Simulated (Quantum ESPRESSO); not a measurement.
# OCH3 on Zr(0001), fcc start, 2x2 cell: photoemission fingerprints, part 3 of 8

Aim: how the adsorbate changes the work function, the valence spectrum and the core levels in OCH3 on Zr(0001), fcc start, 2x2 cell.

Quantum ESPRESSO 7.5; DFT, PBE, plane waves, ultrasoft GBRV pseudopotentials, scalar-relativistic.

So far, work function, upper face (eV): step 3 (the clean face: planar potential) 4.16.

**5. Relaxation**

System of this step: Zr16H3CO. The cell holds 21 atoms: 3 H, 1 C, 1 O and 16 Zr. Its edges and angles: a = 6.460 Å, b = 6.460 Å, c = 25.705 Å, α = 90.0°, β = 90.0°, γ = 60.0°. It derives from Zr. How the cell was made: adsorbate; added: OCH3; site: fcc; coverage 0.25 monolayer; cell: 2x2; on one face. Regions: ad, 5 atoms (3 H, 1 C and 1 O); L1, 4 atoms (4 Zr); L2, 4 atoms (4 Zr); L3, 4 atoms (4 Zr); rest, 4 atoms (4 Zr). Vacuum lies along c.

The cut or typed positions aren't at rest, and spectra shift with geometry, so the relaxation comes first. 8 atoms are held to stand for the bulk. A dipole correction cancels the field between unlike faces.

relax.in reads:

```
&control
  calculation = 'relax'
  prefix = 'pes'
  outdir = './tmp'
  pseudo_dir = './pp'
  tprnfor = .true.
  nstep = 45
  forc_conv_thr = 0.00117
  tefield = .true.
  dipfield = .true.
/
&system
  ibrav = 0
  nat = 21
  ntyp = 4
  ecutwfc = 40.0
  ecutrho = 200.0
  occupations = 'smearing'
  nbnd = 119
  smearing = 'fd'
  degauss = 0.00367
  edir = 3
  emaxpos = 0.98
  eopreg = 0.04
  eamp = 0.0
/
&electrons
  conv_thr = 1.3e-07
  mixing_beta = 0.3
  electron_maxstep = 120
  mixing_mode = 'local-TF'
/
&ions
/
ATOMIC_SPECIES
H 1.0080 h_pbe_v1.4.uspp.F.UPF
C 12.0110 c_pbe_v1.2.uspp.F.UPF
O 15.9990 o_pbe_v1.2.uspp.F.UPF
Zr 91.2240 zr_pbe_v1.uspp.F.UPF
CELL_PARAMETERS angstrom
 6.460000000 0.000000000 0.000000000
 3.230000000 5.594524108 0.000000000
 0.000000000 0.000000000 25.705000000
ATOMIC_POSITIONS crystal
H 0.329158982 0.166666667 0.708227971
H 0.011024779 0.325750797 0.708227971
H 0.167633235 0.007582537 0.708227971
C 0.167765147 0.166666667 0.693444855
O 0.169152264 0.166666667 0.638202684
Zr 0.000000000 0.000000000 0.593464307
Zr 0.500000000 0.000000000 0.593464307
Zr 0.000000000 0.500000000 0.593464307
Zr 0.500000000 0.500000000 0.593464307
Zr 0.833333333 0.333333333 0.492900214
Zr 0.333333333 0.333333333 0.492900214
Zr 0.833333333 0.833333333 0.492900214
Zr 0.333333333 0.833333333 0.492900214
Zr 0.000000000 0.000000000 0.392336121 0 0 0
Zr 0.500000000 0.000000000 0.392336121 0 0 0
Zr 0.000000000 0.500000000 0.392336121 0 0 0
Zr 0.500000000 0.500000000 0.392336121 0 0 0
Zr 0.833333333 0.333333333 0.291772029 0 0 0
Zr 0.333333333 0.333333333 0.291772029 0 0 0
Zr 0.833333333 0.833333333 0.291772029 0 0 0
Zr 0.333333333 0.833333333 0.291772029 0 0 0
K_POINTS automatic
6 6 1 0 0 0
```

Started as:

```sh
$ OMP_NUM_THREADS=1 mpirun -n 4 pw.x -nk 4 -in relax.in > relax.out
```

Log:

```text
[banner, memory and clock lines left out]
Program PWSCF v.7.5 starts

          URL

     Presently no symmetry can be used with electric field

     G-vector sticks info

     bravais-lattice index     =            0
     lattice parameter (alat)  =      12.2076  a.u.
     unit-cell volume          =    6269.1676 (a.u.)^3
     number of atoms/cell      =           21
     number of atomic types    =            4
     number of electrons       =       205.00
     number of Kohn-Sham states=          119
     kinetic-energy cutoff     =      40.0000  Ry
     charge density cutoff     =     200.0000  Ry
     scf convergence threshold =      1.3E-07
     mixing beta               =       0.3000
     number of iterations used =            8  local-TF  mixing
     energy convergence thresh.=      1.0E-04
     force convergence thresh. =      1.2E-03
     Exchange-correlation= SLA  PW   PBE  PBE
                           (   1   4   3   4   0   0   0)
     nstep                     =           45

     celldm(1)=  12.207631  celldm(2)=   0.000000  celldm(3)=   0.000000
     celldm(4)=   0.000000  celldm(5)=   0.000000  celldm(6)=   0.000000

     crystal axes: (cart. coord. in units of alat)
               a(1) = (   1.000000   0.000000   0.000000 )
               a(2) = (   0.500000   0.866025   0.000000 )
               a(3) = (   0.000000   0.000000   3.979102 )

     reciprocal axes: (cart. coord. in units 2 pi/alat)
               b(1) = (  1.000000 -0.577350  0.000000 )
               b(2) = (  0.000000  1.154701  0.000000 )
               b(3) = (  0.000000  0.000000  0.251313 )

     PseudoPot. # 1 for H  read from file:
     ./pp/h_pbe_v1.4.uspp.F.UPF
     Pseudo is Ultrasoft, Zval =  1.0
     Generated by new atomic code, or converted to UPF format
     Using radial grid of  615 points,  2 beta functions with:
                l(1) =   0
                l(2) =   0
     Q(r) pseudized with  8 coefficients,  rinner =    0.700

     PseudoPot. # 2 for C  read from file:
     ./pp/c_pbe_v1.2.uspp.F.UPF
     Pseudo is Ultrasoft + core correction, Zval =  4.0
     Generated by new atomic code, or converted to UPF format
     Using radial grid of  721 points,  4 beta functions with:
                l(1) =   0
[...]
Q(r) pseudized with  8 coefficients,  rinner =    1.100   1.100   1.100

     PseudoPot. # 3 for O  read from file:
     ./pp/o_pbe_v1.2.uspp.F.UPF
     Pseudo is Ultrasoft + core correction, Zval =  6.0
     Generated by new atomic code, or converted to UPF format
     Using radial grid of  737 points,  5 beta functions with:
[...]
Q(r) pseudized with  8 coefficients,  rinner =    0.900   0.900   0.900
[...]
Forces acting on atoms (cartesian axes, Ry/au):

[...]
atom   20 type  4   force =     0.00001344    0.00000157    0.01800985
     atom   21 type  4   force =    -0.00008966   -0.00122177    0.01891207

     Total force =     0.073070     Total SCF correction =     0.001026
     Energy error            =      7.4E-03 Ry
     Gradient error          =      3.2E-02 Ry/Bohr

     number of scf cycles    =   2
     number of bfgs steps    =   1

     energy             old  =   -1633.3817212548 Ry
     energy             new  =   -1633.3890836762 Ry

     CASE: energy            _new < energy            _old

     new trust radius        =       0.0457483980 bohr
     new conv_thr            =       0.0000000359 Ry

ATOMIC_POSITIONS (crystal)
[...]
Zr               0.8333408240        0.8333305828        0.4937253286
Zr               0.3333327410        0.8333148964        0.4941195613
[...]
Zr               0.8333333330        0.8333333330        0.2917720290    0   0   0
Zr               0.3333333330        0.8333333330        0.2917720290    0   0   0

     XML data file
     NEW-OLD atomic charge density approx. for the potential

     Check: negative core charge=   -0.000001

[...]
per-process dynamical memory:   667.6 Mb

     Self-consistent Calculation

[...]
total energy              =   -1633.39530770 Ry
     estimated scf accuracy    <       0.00000046 Ry

     iteration # 11     ecut=    40.00 Ry     beta= 0.30
     Davidson diagonalization with overlap
     ethr =  2.23E-10,  avg # of iterations =  1.9

     negative rho (up, down):  9.676E-01 0.000E+00

     Adding external electric field

     Computed dipole along edir(3) :
        Dipole                0.4304 Ry au,          1.0939 Debye
        Dipole field          0.0009 Ry au,

        Potential amp.       -0.0805 Ry
        Total length         46.6324 bohr

     total energy              =   -1633.39530772 Ry
     estimated scf accuracy    <       0.00000014 Ry

     iteration # 12     ecut=    40.00 Ry     beta= 0.30
     Davidson diagonalization with overlap
     ethr =  6.69E-11,  avg # of iterations =  2.4

     negative rho (up, down):  9.676E-01 0.000E+00

     Adding external electric field

     Computed dipole along edir(3) :
        Dipole                0.4319 Ry au,          1.0978 Debye
        Dipole field          0.0009 Ry au,

        Potential amp.       -0.0807 Ry
        Total length         46.6324 bohr

     End of self-consistent calculation

[...]
k = 0.3333 0.0000 0.0000 ( 26794 PWs)   bands (ev):

[...]
k = 0.3333 0.1925 0.0000 ( 26763 PWs)   bands (ev):

[...]
k = 0.3333-0.5774 0.0000 ( 26736 PWs)   bands (ev):

[...]
k = 0.3333-0.3849 0.0000 ( 26780 PWs)   bands (ev):

[...]
4.4185   4.5400   4.5849   4.6971   4.7560   4.7911   4.8690

          k =-0.5000 0.2887 0.0000 ( 26746 PWs)   bands (ev):

[...]
1.9769   2.0212   2.0803   2.0857   2.1686   2.6519   2.6701   2.8683
     2.8760   2.9218   2.9490   3.0050   3.0591   3.1844   3.1962   3.2589
     3.3015   3.3202   3.3781   3.5662   3.5731   3.6524   3.70
[key lines of the parts left out:]
the Fermi energy is     3.9010 ev
convergence has been achieved in  12 iterations
```

Elapsed: 52 min, on 4 MPI ranks of Arm Neoverse V1, shared host.

The run was cut off at its time limit.

(Part 3 of 8 ends here.)

[Logs are printed without paths, hosts, clocks, repeated set-up lines and the standing remarks that a program may print on its own settings, such as how far it seeks lower states.]

[Hosts, paths, dates, database ids (printed as entryN), source tags and the programs' standing remarks are cut or masked in the printed files.]

[Maps of the electrostatic potential energy from the unnamed code leave out the sawtooth potential of an applied field or a dipole correction, so their vacuum need not be flat; work functions include it.]
